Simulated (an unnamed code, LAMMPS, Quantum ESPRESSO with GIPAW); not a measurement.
# Melt-quench, DFT and GIPAW on a model aluminosilicate glass, part 3 of 3

LAMMPS, the unnamed code and Quantum ESPRESSO with GIPAW; PBE.

So far. Step 3 (Electric field gradients): The largest coupling is 17.2 MHz, on Al9 (Al[4]).

## (6) NMR parameters atom by atom

To read the numbers as a spectroscopist would, each atom is sorted by its first and second neighbours.

Reference lines, from the same functional and files: 29Si: δ = (307.6 − σ) / 1.246, zero at TMS, fitted to 11 measured sites in Al2Si2O5(OH)4, Al2SiO5, BaSiO3, Li2Si2O5, LiAlSi2O6, Mg3Si4O10(OH)2, Na2Si2O5, SiO2 and SrLi2SiO4 and others, with a scatter of 1.4 ppm (standard error over the points kept); 27Al: δ = (560.1 − σ) / 0.902, zero at aqueous Al3+, fitted to 7 measured sites in Al2O3, Al2PO4(OH)3, Al2SiO5, AlOOH, AlPO4 and Na2Al2B2O7, with a scatter of 4.0 ppm (standard error over the points kept); 17O: δ = (263.5 − σ) / 1.182, zero at liquid water, fitted to 7 measured sites in Al2O3, Li2SO4·H2O, MgO, Na2Si2O5 and SiO2, with a scatter of 5.0 ppm (standard error over the points kept). Those crystals were relaxed in atoms and cell by the unnamed code on the PAW set used for this model (soft_1). The σ that goes into the lines is σ_iso plus the shape term of a spherical sample, 7.6 ppm here. The silicon line rests on four-coordinate oxides alone. Of the shifts, some of 27Al (fitted from 12.6 to 70.3 ppm) lie beyond the fitted range, where the error can exceed the scatter.

The shieldings hold no macroscopic shape term. Neighbours count within bond cut-offs, each next neighbour once, also across a shared edge; Qn counts bridges to any network cation, and angles are those at anions between two network cations; modifiers count anions within a fixed reach (Li 2.6, Na and Ca 3.0, Sr 3.2, Ba 3.4, K 3.45 Å to O), and bonds to H stay out of an anion's mean; (×n) marks like atoms. Qn is a tetrahedron with n bridging anions; a number in brackets is a coordination number. C_Q is for 27Al and 17O.

```
atom      surroundings                                                   further  mean bond (Å)  bridge angle (°)  σ_iso (ppm)  span (ppm)  δ_iso (ppm)  C_Q (MHz)   η_Q
 Si1                Q4                  next 3 Al, 2 Si (an anion bridges three)          1.643               153        430.2        65.8       -104.5          -     -
 Si2                Q4                  next 3 Al, 2 Si (an anion bridges three)          1.638               137        418.6        45.3        -95.2          -     -
 Si3                Q4                  next 3 Al, 2 Si (an anion bridges three)          1.659               152        429.3       101.3       -103.8          -     -
 Si4                Q4                  next 3 Al, 2 Si (an anion bridges three)          1.633               159        427.8       102.6       -102.6          -     -
 Al5             Al[4]  next 2 Al, 3 Si (an anion bridges three) (a shared edge)          1.774               153        495.6        76.2         62.9      14.47  0.49
 Al6             Al[4]  next 4 Al, 2 Si (an anion bridges three) (a shared edge)          1.791               115        483.3        66.9         76.6     -11.90  0.31
 Al7             Al[4]  next 4 Al, 2 Si (an anion bridges three) (a shared edge)          1.811               144        502.4        94.7         55.5      14.90  0.75
 Al8             Al[4]                  next 5 Al, 2 Si (an anion bridges three)          1.808               137        497.2       109.6         61.2     -14.93  0.23
 Al9             Al[4]                  next 3 Al, 2 Si (an anion bridges three)          1.777               155        495.9       111.5         62.7      17.16  0.55
Al10             Al[4]  next 4 Al, 1 Si (an anion bridges three) (a shared edge)          1.798               160        495.3       116.7         63.3     -15.20  1.00
 O11  bridging Al-O-Si                                                         -          1.703               166        214.6        76.6         34.9      -5.98  0.30
 O12  bridging Si-O-Si                                                         -          1.632               136        186.5        70.9         58.7      -5.47  0.42
 O13   O on 3 (AlAlAl)                                                         -          1.850                 -        211.9        51.0         37.2       3.80  0.65
 O14   O on 3 (AlSiSi)                                                         -          1.797                 -        173.3        72.3         69.8       5.59  0.46
 O15  bridging Al-O-Si                                                         -          1.666               136        210.3        61.2         38.5      -4.77  0.49
 O16   O on 3 (AlAlAl)                                                         -          1.808                 -        189.5        66.9         56.2       3.08  0.47
 O17  bridging Al-O-Al                                                         -          1.684               154        235.3        70.7         17.4      -2.69  0.26
 O18  bridging Al-O-Si                                                         -          1.668               144        216.1        56.0         33.7      -5.50  0.29
 O19   O on 3 (AlAlAl)                                                         -          1.824                 -        198.1        53.4         48.9       3.52  0.49
 O20  bridging Si-O-Si                                                         -          1.641               155        186.5        68.8         58.7      -7.23  0.23
 O21  bridging Al-O-Si                                                         -          1.700               115        195.0        59.0         51.5      -4.32  0.54
 O22  bridging Al-O-Si                                                         -          1.639               170        217.5        77.1         32.4      -5.16  0.26
 O23   O on 3 (AlAlSi)                                                         -          1.800                 -        201.6        76.7         45.9      -4.21  0.98
 O24  bridging Si-O-Si                                                         -          1.624               160        199.6        78.9         47.6      -6.50  0.03
 O25  bridging Al-O-Al                                                         -          1.709               137        197.0        43.9         49.8      -3.68  0.08
 O26   O on 3 (AlAlSi)                                                         -          1.820                 -        194.2        32.9         52.2       4.83  0.86
 O27  bridging Al-O-Si                                                         -          1.651               172        201.3        64.4         46.1      -4.74  0.13
```

Gathered by surroundings (P_Q = |C_Q| (1 + η²/3)^½):

```
nucleus      surroundings  atoms  scale  mean (ppm)      range (ppm)  mean P_Q (MHz)
   29Si                Q4      4  δ_iso      -101.5  -104.5 to -95.2               -
   27Al             Al[4]      6  δ_iso        63.7     55.5 to 76.6           15.67
    17O   O on 3 (AlSiSi)      1  δ_iso        69.8                -            5.79
    17O  bridging Si-O-Si      3  δ_iso        55.0     47.6 to 58.7            6.48
    17O   O on 3 (AlAlSi)      2  δ_iso        49.0     45.9 to 52.2            5.12
    17O   O on 3 (AlAlAl)      3  δ_iso        47.4     37.2 to 56.2            3.64
    17O  bridging Al-O-Si      6  δ_iso        39.5     32.4 to 51.5            5.18
    17O  bridging Al-O-Al      2  δ_iso        33.6     17.4 to 49.8            3.20
```

Simulated spectrum: 29Si MAS at 15 kHz, 9.4 T (79.6 MHz), lines broadened by 4 ppm; rigid lattice, with dipolar and J couplings left out.

| δ (ppm) | intensity |
| --- | --- |
| -78.9 | 0.00 |
| -80.1 | 0.00 |
| -81.3 | 0.00 |
| -82.5 | 0.00 |
| -83.7 | 0.00 |
| -84.9 | 0.01 |
| -86.1 | 0.01 |
| -87.3 | 0.01 |
| -88.5 | 0.01 |
| -89.7 | 0.02 |
| -90.9 | 0.03 |
| -92.1 | 0.08 |
| -93.3 | 0.20 |
| -94.5 | 0.35 |
| -95.2 | 0.39 |
| -95.7 | 0.37 |
| -96.9 | 0.25 |
| -98.1 | 0.14 |
| -99.3 | 0.14 |
| -100.5 | 0.30 |
| -101.7 | 0.62 |
| -102.9 | 0.93 |
| -103.6 | 1.00 |
| -104.1 | 0.97 |
| -105.3 | 0.68 |
| -106.5 | 0.33 |
| -107.8 | 0.12 |
| -109.0 | 0.05 |
| -110.2 | 0.03 |
| -111.4 | 0.02 |
| -112.6 | 0.01 |
| -113.8 | 0.01 |
| -115.0 | 0.01 |
| -116.2 | 0.01 |
| -117.4 | 0.01 |
| -118.6 | 0.00 |
| -119.8 | 0.00 |
| -120.9 | 0.00 |

Well-separated maxima, weaker and overlapping ones left out (ppm: height): -95.2: 0.39, -103.6: 1.00.

Simulated spectrum: 27Al fast MAS, 16.4 T (182.1 MHz), central transition to second order, lines broadened by 4 ppm; rigid lattice, with dipolar and J couplings and satellite transitions left out.

δ (ppm), intensity and a bar:
```
     94.2       0.00 
     88.7       0.00 
     83.1       0.00 
     77.6       0.01 
     72.0       0.11 ###
     66.5       0.25 #######
     61.0       0.44 #############
     55.4       0.53 ################
     49.9       0.72 ######################
     44.3       0.83 #########################
     39.7       1.00 ##############################
     38.8       0.98 ##############################
     33.2       0.86 ##########################
     27.7       0.72 ######################
     22.1       0.73 ######################
     16.6       0.83 #########################
     11.1       0.93 ############################
      5.5       0.92 ############################
      3.2       0.96 #############################
      0.0       0.88 ##########################
     -5.6       0.63 ###################
    -11.1       0.45 ##############
    -16.7       0.31 #########
    -22.2       0.25 #######
    -27.8       0.22 #######
    -33.3       0.20 ######
    -38.9       0.17 #####
    -44.4       0.12 ####
    -49.9       0.10 ###
    -55.5       0.06 ##
    -61.0       0.02 #
    -66.6       0.02 
    -72.1       0.01 
    -77.7       0.01 
    -83.2       0.00 
    -88.8       0.00 
    -94.3       0.00 
    -99.4       0.00
```

Well-separated maxima, weaker and overlapping ones left out (ppm: height): 39.7: 1.00, 3.2: 0.96.

Simulated spectrum: 17O fast MAS, 14.1 T (81.4 MHz), central transition to second order, lines broadened by 12 ppm; rigid lattice, with dipolar and J couplings and satellite transitions left out.

δ (ppm), intensity and a bar:
```
    120.0       0.00 
    113.3       0.00 
    106.6       0.00 
     99.9       0.00 
     93.2       0.00 
     86.5       0.01 
     79.8       0.01 
     73.1       0.02 #
     66.4       0.05 #
     59.7       0.11 ###
     53.0       0.31 #########
     46.3       0.61 ##################
     39.6       0.84 #########################
     32.9       0.97 #############################
     26.2       1.00 ##############################
     25.7       1.00 ##############################
     19.5       0.96 #############################
     12.8       0.83 #########################
      6.2       0.61 ##################
     -0.5       0.42 #############
     -7.2       0.32 ##########
    -13.9       0.21 ######
    -20.6       0.11 ###
    -27.3       0.06 ##
    -34.0       0.03 #
    -40.7       0.02 #
    -47.4       0.01 
    -54.1       0.01 
    -60.8       0.00 
    -67.5       0.00 
    -74.2       0.00 
    -80.9       0.00 
    -87.6       0.00 
    -94.3       0.00 
   -101.0       0.00 
   -107.7       0.00 
   -113.8       0.00
```

Well-separated maxima, weaker and overlapping ones left out (ppm: height): 25.7: 1.00.

## (7) Summary of results

* non-bridging anions per network cation: 0.00
* 29Si in Q4: 4 atoms, mean δ_iso -101.5 ppm
* 27Al, Al with 4 neighbours: 6 atoms, mean δ_iso 63.7 ppm, mean P_Q 15.67 MHz
* 17O, O on 3 (AlSiSi): 1 atom, mean δ_iso 69.8 ppm, mean P_Q 5.79 MHz
* 17O, bridging Si-O-Si: 3 atoms, mean δ_iso 55.0 ppm, mean P_Q 6.48 MHz
* 17O, O on 3 (AlAlSi): 2 atoms, mean δ_iso 49.0 ppm, mean P_Q 5.12 MHz
* 17O, O on 3 (AlAlAl): 3 atoms, mean δ_iso 47.4 ppm, mean P_Q 3.64 MHz
* 17O, bridging Al-O-Si: 6 atoms, mean δ_iso 39.5 ppm, mean P_Q 5.18 MHz
* 17O, bridging Al-O-Al: 2 atoms, mean δ_iso 33.6 ppm, mean P_Q 3.20 MHz

**Reading.** The 27 atoms fall into 8 classes of surroundings; 29Si covers δ_iso -104.5 to -95.2 ppm over Q4. Al-O-Si bridges have a mean P_Q of 5.2 MHz and Si-O-Si bridges 6.5 MHz, the drop that parts them in ¹⁷O MQMAS. The cell grew by 5.2 % in volume. A cell this small, quenched at 50 K/ps, samples local units but gives no reliable shares of them. Strain and the lack of motion tend to raise the couplings of tetrahedral and modifier sites above measured ones. In tests on four oxide crystals this set-up gave field gradients 4 to 9 % above those of a second PAW code at oxygen, and 6 % below at Al in corundum. The k mesh (2×2×2, shifted) is coarse and was not converged for this cell.

Wall times in the study that this comes from, which may hold more runs than are used here (Al6Si4O17, 27 atoms), on shared hosts:

| program | run | level | k-mesh | cutoff | hardware | wall time |
| --- | --- | --- | --- | --- | --- | --- |
| unnamed code | cell relaxation | PBE | 2×2×2 | 420 eV | 4 threads of Arm Neoverse V1 | 38 s |
| unnamed code | SCF and fields at the nuclei | PBE | 2×2×2 | 420 eV | 4 threads of Arm Neoverse V1 | 7.3 s |

Each time is that of one step. Some steps read the files of earlier runs, which need not all be listed here.

[Banner, clock, file and message-heading lines were taken out of the pw.x and gipaw.x logs.]

[Logs are printed without paths, hosts, clocks, repeated set-up lines and the standing remarks that a program may print on its own settings, such as how far it seeks lower states.]

[Hosts, paths, dates, database ids (printed as entryN), source tags and the programs' standing remarks are cut or masked in the printed files.]

[Where a shifted k mesh is named, it is that of the shielding runs; field gradients and relaxations by the unnamed code can have run on the unshifted mesh.]

[This study's Quantum ESPRESSO runs used a patched development version (8.0dev).]
